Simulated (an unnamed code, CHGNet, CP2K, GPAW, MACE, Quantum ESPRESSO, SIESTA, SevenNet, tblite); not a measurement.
# GPAW runs on H15W3C3S4N3 (P-1) (56 atoms)

Aim: run H15W3C3S4N3 (P-1) (56 atoms) in GPAW and see how near its forces come to a plane-wave reference.

Program: GPAW 26.7.0. Level of theory: the method is named at each step. Results are calculated unless marked as measured.

**1. The starting structure**

The cell holds 56 atoms: 30 H, 6 W, 6 C, 8 S and 6 N. Its edges and angles: a = 9.085 Å, b = 9.160 Å, c = 9.566 Å, α = 103.7°, β = 116.6°, γ = 106.3°. It derives from H15W3C3S4N3 (P-1), repeated 1×1×1. H15W3C3S4N3, space group P-1, structure from the Crystallography Open Database, 1 x 1 x 1 conventional cells; positions as listed; bonds to H set to neutron lengths (C-H 1.089, N-H 1.015, O-H 0.983, B-H 1.19 Å) where the listed ones are shorter. Then every atom was moved at random, 0.03 Å r.m.s. a Cartesian component (hydrogen 0.6 of that).

The yardstick, on the same geometry:

- method: Kohn-Sham DFT, PBE, SSSP efficiency 1.3.0 pseudopotentials, plane waves (Quantum ESPRESSO 7.5); sssp-pbe-1.3.0-efficiency, cutoffs 60/480 Ry, Γ point
- r.m.s. force component: 0.8734 eV/Å
- longest force: 4.54 eV/Å
- pressure: 3.567 GPa
- gap (highest filled to lowest empty level): 0.543 eV
- time: 3.2 min on 2 MPI ranks of Arm Neoverse V1, shared host
- CPU time: 6.5 min

**2. PBE, LCAO dzp, h 0.18 Å**

Method: Kohn-Sham DFT, PBE, PAW, atomic orbitals (dzp).

Contents of run.py:

```python
import numpy as np
from ase.io import read
from gpaw import GPAW, FermiDirac

atoms = read("structure.xyz")
atoms.calc = GPAW(
    mode="lcao",
    basis="dzp",
    h=0.18,
    xc="PBE",
    kpts={"size": (1, 1, 1), "gamma": True},
    occupations=FermiDirac(0.05),
    maxiter=200,
    symmetry={"point_group": False},
    txt="gpaw.txt",
)
energy = atoms.get_potential_energy(force_consistent=True)
forces = atoms.get_forces()
print(f"energy {energy:.6f} eV")
print("forces (eV/A)")
for i, (a, f) in enumerate(zip(atoms, forces)):
    print(f"{i:4d} {a.symbol:2s} {f[0]:10.5f} {f[1]:10.5f} {f[2]:10.5f}")
print(f"Fermi level {atoms.calc.get_fermi_level():.4f} eV")
for k in range(len(atoms.calc.get_ibz_k_points())):
    for s in range(atoms.calc.get_number_of_spins()):
        e = atoms.calc.get_eigenvalues(kpt=k, spin=s)
        n = np.searchsorted(e, atoms.calc.get_fermi_level())
        print(f"k {k} spin {s} levels about the Fermi level:", np.round(e[max(n - 6, 0):n], 4).tolist(), "|", np.round(e[n:n + 6], 4).tolist())
```

Contents of structure.xyz:

```xyz
56
Lattice="9.08470 0.00000 0.00000 -2.56559 8.79358 0.00000 -4.28655 -3.61609 7.74969" Properties=species:S:1:pos:R:3 pbc="T T T"
H -2.52087 3.11155 2.84902
H 4.75689 2.12939 4.94787
H 4.97543 2.67950 2.45820
H -2.80523 2.51350 5.28010
H -0.84162 5.19989 7.51945
H 3.03944 -0.03004 0.25434
H 3.29462 -3.18065 7.65739
H -1.06731 8.37211 0.07858
H 0.02169 5.67879 4.05185
H 2.24175 -0.50472 3.70141
H 0.09498 6.21466 2.48013
H 2.12624 -1.03517 5.22360
H 6.39902 2.28353 0.59285
H -4.13870 2.87532 7.13328
H 6.88507 4.00107 0.67864
H -4.69034 1.15780 7.08399
H 5.24469 3.62238 0.26659
H -2.99664 1.54414 7.42653
H 0.45869 4.29719 5.66549
H 1.79027 0.84487 2.06289
H -0.25346 3.01586 6.69922
H 2.49894 2.19571 1.06752
H 1.41985 3.45642 6.87599
H 0.76008 1.71682 0.83363
H -0.73050 4.00314 2.56104
H 2.92361 1.16113 5.18795
H 0.77852 3.48675 3.40614
H 1.47722 1.64360 4.31472
H 0.88997 4.12310 1.76685
H 1.35168 1.10837 6.01546
W 5.09224 5.39563 3.24960
W -2.81297 -0.17630 4.63090
W 4.36518 7.76573 2.20130
W -2.12078 -2.48219 5.62643
W 2.62297 6.37347 3.60694
W -0.40774 -1.18368 4.09587
C 6.10670 3.29450 0.85316
C -3.84871 1.81964 6.91110
C 0.46140 3.81361 6.67605
C 1.74412 1.31995 1.04737
C 0.32395 4.21403 2.68690
C 1.87610 0.99128 5.04823
S 4.69571 -0.12718 2.64164
S -2.42668 5.29183 5.13029
S 3.43431 5.60595 1.38355
S -1.13467 -0.42081 6.26531
S -2.48808 6.70897 1.87062
S 4.72568 -1.59261 5.79956
S 3.41561 4.23876 4.62587
S -1.14088 0.95338 3.10600
N 5.77046 3.39208 2.28004
N -3.47587 1.77905 5.47988
N 0.08401 4.84320 7.72567
N -2.15061 -3.24865 7.74093
N 0.46178 5.60925 3.20752
N 1.68092 -0.42302 4.58751
```

Command:

```bash
$ OMP_NUM_THREADS=1 python run.py > output.txt
```

Output:

```text
energy -310.512763 eV
forces (eV/A)
   0 H     0.71199   -0.79356    0.40109
   1 H     0.53680   -0.13241    0.26513
   2 H     1.24379    0.80452    0.04347
   3 H     0.85539    0.81599    0.02442
   4 H    -0.91667    0.44915   -0.43278
   5 H     0.78455   -0.20957    0.20394
   6 H     0.79378    1.12733   -0.32004
   7 H    -0.67817   -0.82021    0.00588
   8 H    -2.58128    0.56296    3.35012
   9 H     0.05320   -0.04794    0.42192
  10 H    -0.84857    0.75478   -0.15941
  11 H     1.12018   -1.36154    1.52905
  12 H     0.36897   -0.82039   -0.35211
  13 H    -0.07280   -0.17536    0.36753
  14 H     1.37734    0.92199   -0.51018
  15 H    -0.54273   -0.57806    0.23062
  16 H    -0.53820    0.03120   -0.30837
  17 H     2.26917   -0.84273    1.93225
  18 H    -0.00311   -0.19725    0.21721
  19 H    -0.23485    0.12292   -0.31210
  20 H    -0.86343   -1.00342    0.06750
  21 H    -0.84430   -0.87194   -0.15566
  22 H     2.38860   -0.92976    0.58934
  23 H    -0.88445    0.31267   -0.07210
[...]
48 S    -0.34277   -0.50856    0.16226
  49 S     0.20057    0.74488    0.15280
  50 N    -2.38087   -0.26930    0.37814
  51 N    -1.83732   -0.52147   -0.74501
  52 N     0.42688   -2.13895    0.32669
  53 N    -0.09243    0.64736    0.02163
  54 N     3.66870   -1.52449   -3.41221
  55 N    -0.87406    1.75289   -2.25470
Fermi level 3.8102 eV
k 0 spin 0 levels about the Fermi level: [3.1889, 3.2218, 3.2319, 3.3685, 3.4486, 3.5288] | [4.087, 4.186, 6.8426, 6.9212, 7.0624, 7.1142]
```

gpaw.txt:

```text
Input parameters:
  mode=LCAO(),
  basis={'default': 'dzp'},
  h=0.18,
  kpts=MonkhorstPack(size=(1, 1, 1), gamma=True),
  maxiter=200,
  occupations=Occupations(name='fermi-dirac', width=0.05, fixmagmom=False),
  symmetry=Symmetry(point_group=False),
  xc=XC(name='PBE')
Unit cell  # Å
| periodic |         x |         y |        z |  lengths |     angles |
|----------|-----------|-----------|----------|----------|------------|
|      yes |  9.084700 |  0.000000 | 0.000000 | 9.084700 | 103.732008 |
|      yes | -2.565590 |  8.793580 | 0.000000 | 9.160202 | 116.622024 |
|      yes | -4.286550 | -3.616090 | 7.749690 | 9.565998 | 106.264983 |
Number of symmetries: 1
Symmetry operations  # r_c * U_cc + t_c -> r_c
|   | kind |            matrix            |
|---|------|------------------------------|
| 0 |  E   |  1, 0, 0,  0, 1, 0,  0, 0, 1 |
BZ-sampling:
  Number of BZ points: 1
  Number of IBZ points: 1
  Monkhorst-Pack size: [1, 1, 1]
  Monkhorst-Pack shift: [0, 0, 0]
[... lines left out ...]
  Fermi-Dirac:
[... lines left out ...]
xc functional:
  name: PBE with 2 nearest neighbor stencil
interpolation: tri-quintic # 5. degree polynomial
convergence criteria:
- Maximum [total energy] change in last 3 cyles: 0.0005 eV / valence electron
- Maximum integral of absolute [dens]ity change: 0.0001 electrons / valence electron
- Maximum integral of absolute [eigenst]ate change: 4e-08 eV^2 / valence electron
maximum number of iterations: 200
SCF iterations
|iter     |      energy | eigst |  dens |
|---------|-------------|-------|-------|
|iter:   1| -319.860510 |      c|       |
|iter:   2| -317.864806 |      c| -0.96 |
|iter:   3| -313.900192 |      c| -0.99 |
|iter:   4| -318.108822 |      c| -1.33 |
|iter:   5| -310.861268 |      c| -1.30 |
|iter:   6| -310.592978 |      c| -1.76 |
|iter:   7| -310.571887 |      c| -1.98 |
|iter:   8| -310.516086c|      c| -2.12 |
|iter:   9| -310.517225c|      c| -2.57 |
|iter:  10| -310.510573c|      c| -2.70 |
|iter:  11| -310.509940c|      c| -3.02 |
|iter:  12| -310.509687c|      c| -3.28 |
|iter:  13| -310.509685c|      c| -3.64 |
|iter:  14| -310.509678c|      c| -4.20c|
Converged in 14 steps
Energy contributions relative to reference atoms: (reference = -2734921.791696)
Energy contributions:
  Kinetic:         383.899492
  Coulomb:        -401.705744
  Zero:              5.769420
  External:          0.000000
  Xc:             -298.469761
  Entropy:          -0.006170
  Spinorbit:         0.000000
  ----------------------------
  Free energy:    -310.512763
  Extrapolated:   -310.509678
dipole moment: (-15.907139, -13.103927, 37.000085)  # |e|*Ang
Fermi level: 3.810
Eigenvalues  # (at kpt = [0.000, 0.000, 0.000])
| band index |      eig [eV] | occ [0-2] |
|------------|---------------|-----------|
|          0 |       -69.421 |     2.000 |
|        ... |               |           |
|        100 |         3.050 |     2.000 |
|        101 |         3.115 |     2.000 |
[...]
|        115 |         7.238 |     0.000 |
|        ... |               |           |
|        133 |         9.351 |     0.000 |
Gap: 0.558 eV
Transition (v -> c):
  (s=0, k=0, n=107, [0.00, 0.00, 0.00]) -> (s=0, k=0, n=108, [0.00, 0.00, 0.00])
No difference between direct/indirect transitions
```

Banners, paths, timers and routine set-up lines are dropped from the logs unmarked, and long logs keep their key lines alone; longer cuts are marked.

Numbers from this run, and their distance from the reference:

```yaml
r_m_s_force_component: 1.06 eV/Å
r_m_s_difference_of_force_components: 331 meV/Å
longest_difference_of_force_vectors: 867.2 meV/Å
force_difference_over_r_m_s_force: 37.9 %
slope_of_forces_against_the_reference_s: 1.164
correlation_of_force_components: 0.9596
spacing_of_highest_filled_and_lowest_empty_level: 0.5582 eV
gap_difference: 0.0152 eV
```

This run lies far from the reference in forces at the same functional.

Length of the force difference by element (eV/Å):

| element | atoms | mean | most |
| --- | --- | --- | --- |
| C | 6 | 0.38 | 0.52 |
| H | 30 | 0.57 | 0.85 |
| N | 6 | 0.77 | 0.87 |
| S | 8 | 0.50 | 0.63 |
| W | 6 | 0.54 | 0.59 |

Levels nearest the highest filled one (eV from it): -0.34, -0.31, -0.30, -0.16, -0.08, 0.00, 0.56, 0.66, 3.31, 3.39, 3.53, 3.59.

The surroundings of C37, picked at random, nearest first, numbered as they follow in the input and with coordinates relative to it.

```csv
atom,x,y,z,distance (Å),bonds,Fx,Fy,Fz (eV/Å)
C37,0.00,0.00,0.00,0.00,4,-0.79,0.07,0.71
H15,0.78,0.71,-0.17,1.07,1,1.38,0.92,-0.51
H13,0.29,-1.01,-0.26,1.08,1,0.37,-0.82,-0.35
H17,-0.86,0.33,-0.59,1.09,1,-0.54,0.03,-0.31
N51,-0.34,0.10,1.43,1.47,4,-2.38,-0.27,0.38
H1,0.46,-0.18,2.00,2.06,1,0.71,-0.79,0.40
H3,-1.13,-0.62,1.61,2.06,1,1.24,0.80,0.04
H25,2.25,0.71,1.71,2.91,1,-0.82,-0.42,-0.29
H30,-0.47,1.43,-2.59,2.99,1,-0.14,0.14,0.00
```

Atoms are counted from 1 here, from 0 in the log.

Forces lie 38 % from the reference's.

**3. PBE, LCAO dzp, h 0.16 Å**

Method: Kohn-Sham DFT, PBE, PAW, atomic orbitals (dzp).

run.py, as its differences from that of step 2:

```diff
@@ -8,3 +8,3 @@
     basis="dzp",
-    h=0.18,
+    h=0.16,
     xc="PBE",
```

structure.xyz is that of step 2.

Output:

```text
energy -312.480487 eV
forces (eV/A)
   0 H     0.72037   -0.80077    0.41087
   1 H     0.53325   -0.14101    0.26748
   2 H     1.23696    0.81013    0.03287
   3 H     0.87765    0.82225    0.02679
   4 H    -0.91877    0.43278   -0.43509
   5 H     0.79888   -0.21254    0.20954
[...]
53 N    -0.06088    0.60072    0.02017
  54 N     3.73023   -1.48078   -3.37788
  55 N    -0.84195    1.64259   -2.23360
Fermi level 3.8092 eV
k 0 spin 0 levels about the Fermi level: [3.1877, 3.2208, 3.2309, 3.3675, 3.4476, 3.5277] | [4.086, 4.185, 6.841, 6.9197, 7.0613, 7.1132]
```

gpaw.txt:

```text
Input parameters:
  mode=LCAO(),
  basis={'default': 'dzp'},
  h=0.16,
  kpts=MonkhorstPack(size=(1, 1, 1), gamma=True),
  maxiter=200,
  occupations=Occupations(name='fermi-dirac', width=0.05, fixmagmom=False),
[... lines left out ...]
  Fermi-Dirac:
[... lines left out ...]
convergence criteria:
- Maximum [total energy] change in last 3 cyles: 0.0005 eV / valence electron
[... lines left out ...]
Converged in 14 steps
[... lines left out ...]
  Free energy:    -312.480487
[... lines left out ...]
Fermi level: 3.809
[... lines left out ...]
|        ... |               |           |
|        133 |         9.350 |     0.000 |
Gap: 0.558 eV
Transition (v -> c):
  (s=0, k=0, n=107, [0.00, 0.00, 0.00]) -> (s=0, k=0, n=108, [0.00, 0.00, 0.00])
No difference between direct/indirect transitions
```

Numbers from this run, and their distance from the reference:

```
r.m.s. force component                           : 1.058 eV/Å
r.m.s. difference of force components            : 329.5 meV/Å
longest difference of force vectors              : 849.3 meV/Å
force difference over r.m.s. force               : 37.73 %
slope of forces against the reference's          : 1.163
correlation of force components                  : 0.9597
gap (highest filled to lowest empty level) : 0.5583 eV
gap difference                                   : 0.0153 eV
energy less the same-level run's                 : -35.14 meV/atom
r.m.s. force difference from the same-level run  : 24.58 meV/Å
```

This run lies far from the reference in forces at the same functional.

Against the first run (38 %), the force difference from the reference is 38 %: the change moves forces by 25 meV/Å r.m.s., so most of the difference comes from elsewhere.

**4. PBE, LCAO dzp, h 0.18 Å, other mixer settings**

Method: Kohn-Sham DFT, PBE, PAW, atomic orbitals (dzp).

run.py, as its differences from that of step 3:

```diff
@@ -2,3 +2,3 @@
 from ase.io import read
-from gpaw import GPAW, FermiDirac
+from gpaw import GPAW, FermiDirac, Mixer
 
@@ -8,3 +8,3 @@
     basis="dzp",
-    h=0.16,
+    h=0.18,
     xc="PBE",
@@ -12,2 +12,3 @@
     occupations=FermiDirac(0.05),
+    mixer=Mixer(0.03, 7, 100),
     maxiter=200,
```

structure.xyz is that of step 3.

Output:

```text
energy -310.512763 eV
forces (eV/A)
   0 H     0.71291   -0.79445    0.40108
   1 H     0.53562   -0.13166    0.26512
   2 H     1.24256    0.80343    0.04312
   3 H     0.85614    0.81705    0.02462
   4 H    -0.91818    0.44870   -0.43390
   5 H     0.78607   -0.20943    0.20497
[...]
53 N    -0.09293    0.64743    0.02183
  54 N     3.67126   -1.52606   -3.41225
  55 N    -0.87751    1.75360   -2.25316
Fermi level 3.8107 eV
k 0 spin 0 levels about the Fermi level: [3.1893, 3.2224, 3.2324, 3.3689, 3.4491, 3.5291] | [4.0876, 4.1863, 6.8428, 6.9215, 7.0629, 7.1143]
```

gpaw.txt:

```text
Input parameters:
  mode=LCAO(),
  basis={'default': 'dzp'},
  h=0.18,
  kpts=MonkhorstPack(size=(1, 1, 1), gamma=True),
  maxiter=200,
[... lines left out ...]
  occupations=Occupations(name='fermi-dirac', width=0.05, fixmagmom=False),
[... lines left out ...]
  Fermi-Dirac:
[... lines left out ...]
convergence criteria:
- Maximum [total energy] change in last 3 cyles: 0.0005 eV / valence electron
[... lines left out ...]
Converged in 22 steps
[... lines left out ...]
  Free energy:    -310.512763
[... lines left out ...]
Fermi level: 3.811
[... lines left out ...]
|        ... |               |           |
|        133 |         9.352 |     0.000 |
Gap: 0.558 eV
Transition (v -> c):
  (s=0, k=0, n=107, [0.00, 0.00, 0.00]) -> (s=0, k=0, n=108, [0.00, 0.00, 0.00])
No difference between direct/indirect transitions
```

Compared with the plane-wave run:

- r.m.s. force component: 1.06 eV/Å
- r.m.s. difference of force components: 331.5 meV/Å
- longest difference of force vectors: 869 meV/Å
- force difference over r.m.s. force: 37.96 %
- slope of forces against the reference's: 1.165
- correlation of force components: 0.9595
- gap (highest filled to lowest empty level): 0.5585 eV
- gap difference: 0.0155 eV
- energy less the same-level run's: 0 meV/atom
- r.m.s. force difference from the same-level run: 2.634 meV/Å

This run lies far from the reference in forces at the same functional.

Against the first run (38 %), the force difference from the reference is 38 % (22 SCF steps against 14): another solver or mixer reaches the same state.

**5. PBE, LCAO szp(dzp), h 0.18 Å**

Method: Kohn-Sham DFT, PBE, PAW, atomic orbitals (szp(dzp)).

run.py, as its differences from that of step 4:

```diff
@@ -2,3 +2,3 @@
 from ase.io import read
-from gpaw import GPAW, FermiDirac, Mixer
+from gpaw import GPAW, FermiDirac
 
@@ -7,3 +7,3 @@
     mode="lcao",
-    basis="dzp",
+    basis="szp(dzp)",
     h=0.18,
@@ -12,3 +12,2 @@
     occupations=FermiDirac(0.05),
-    mixer=Mixer(0.03, 7, 100),
     maxiter=200,
```

structure.xyz is that of step 4.

Output:

```text
energy -289.442577 eV
forces (eV/A)
   0 H     1.88662   -1.25882    1.22361
   1 H    -0.50044    0.42854   -0.36767
   2 H     0.35147   -0.05071    0.22149
   3 H     1.75117    1.91084   -0.23265
   4 H    -2.34136    0.92179   -0.75512
   5 H     2.08564   -0.73628    0.62266
   6 H     1.85169    2.27653   -0.44064
   7 H    -1.63680   -1.93380    0.17587
   8 H    -3.41589    0.68204    4.84424
   9 H     0.85114   -0.17781   -0.64363
  10 H    -1.40251    1.62785   -1.25189
  11 H     1.84401   -2.25031    2.50352
  12 H     0.81364   -2.47201   -0.68557
  13 H    -0.45589    1.37660    0.57124
  14 H     2.44235    2.17775   -0.65545
  15 H    -1.69049   -1.71280    0.36171
  16 H    -1.81308    0.63104   -1.07963
  17 H     3.75369   -1.42640    2.66531
  18 H     0.08538    0.49580   -1.23543
  19 H    -0.22888   -0.57319    1.11359
  20 H    -1.93894   -2.26588    0.31231
  21 H    -0.00124    0.14475   -0.29881
  22 H     3.93216   -1.54139    1.01520
  23 H    -2.24483    0.90140   -0.48190
[...]
48 S    -0.43997   -0.82182    0.25438
  49 S     0.33142    1.06402    0.07397
  50 N    -2.91596    1.34110    0.46106
  51 N    -1.44196   -2.36702   -0.87014
  52 N     0.60177   -3.37014    1.73610
  53 N    -0.19634    1.86709   -1.61721
  54 N     5.34604   -1.54951   -3.42823
  55 N    -2.74612    1.85800   -2.54251
Fermi level 3.9398 eV
k 0 spin 0 levels about the Fermi level: [3.3178, 3.3409, 3.3572, 3.4817, 3.5701, 3.6489] | [4.2251, 4.3318, 7.0317, 7.2485, 7.2942, 7.3859]
```

gpaw.txt:

```text
Input parameters:
  mode=LCAO(),
  basis={'default': 'szp(dzp)'},
  h=0.18,
  kpts=MonkhorstPack(size=(1, 1, 1), gamma=True),
  maxiter=200,
  occupations=Occupations(name='fermi-dirac', width=0.05, fixmagmom=False),
  symmetry=Symmetry(point_group=False),
  xc=XC(name='PBE')
Unit cell  # Å
| periodic |         x |         y |        z |  lengths |     angles |
[... lines left out ...]
  Fermi-Dirac:
[... lines left out ...]
convergence criteria:
- Maximum [total energy] change in last 3 cyles: 0.0005 eV / valence electron
[... lines left out ...]
Converged in 14 steps
[... lines left out ...]
  Free energy:    -289.442577
  Extrapolated:   -289.439955
dipole moment: (-15.907259, -13.158028, 37.061582)  # |e|*Ang
Fermi level: 3.940
Eigenvalues  # (at kpt = [0.000, 0.000, 0.000])
| band index |      eig [eV] | occ [0-2] |
|------------|---------------|-----------|
|          0 |       -69.335 |     2.000 |
|        ... |               |           |
|        100 |         3.183 |     2.000 |
|        101 |         3.226 |     2.000 |
[...]
|        115 |         7.530 |     0.000 |
|        ... |               |           |
|        133 |         9.699 |     0.000 |
Gap: 0.576 eV
Transition (v -> c):
  (s=0, k=0, n=107, [0.00, 0.00, 0.00]) -> (s=0, k=0, n=108, [0.00, 0.00, 0.00])
No difference between direct/indirect transitions
```

Numbers from this run, and their distance from the reference:

```
r.m.s. force component                           : 1.591 eV/Å
r.m.s. difference of force components            : 1075 meV/Å
longest difference of force vectors              : 2782 meV/Å
force difference over r.m.s. force               : 123.1 %
slope of forces against the reference's          : 1.402
correlation of force components                  : 0.7696
gap (highest filled to lowest empty level) : 0.5762 eV
gap difference                                   : 0.0332 eV
```

This is a coarse setting, run to see what it loses.

Against the first run (38 %), the force difference from the reference is 123 %, with 396 basis functions against 584: the smaller basis costs accuracy.

(Part 1 of 2 ends here.)

[Also dropped from logs without a mark: logging warnings of Python, and SIESTA's first energy breakdown and zero terms.]

[Logs are printed without paths, hosts, clocks, repeated set-up lines and the standing remarks that a program may print on its own settings, such as how far it seeks lower states.]

[Hosts, paths, dates, database ids (printed as entryN), source tags and the programs' standing remarks are cut or masked in the printed files.]
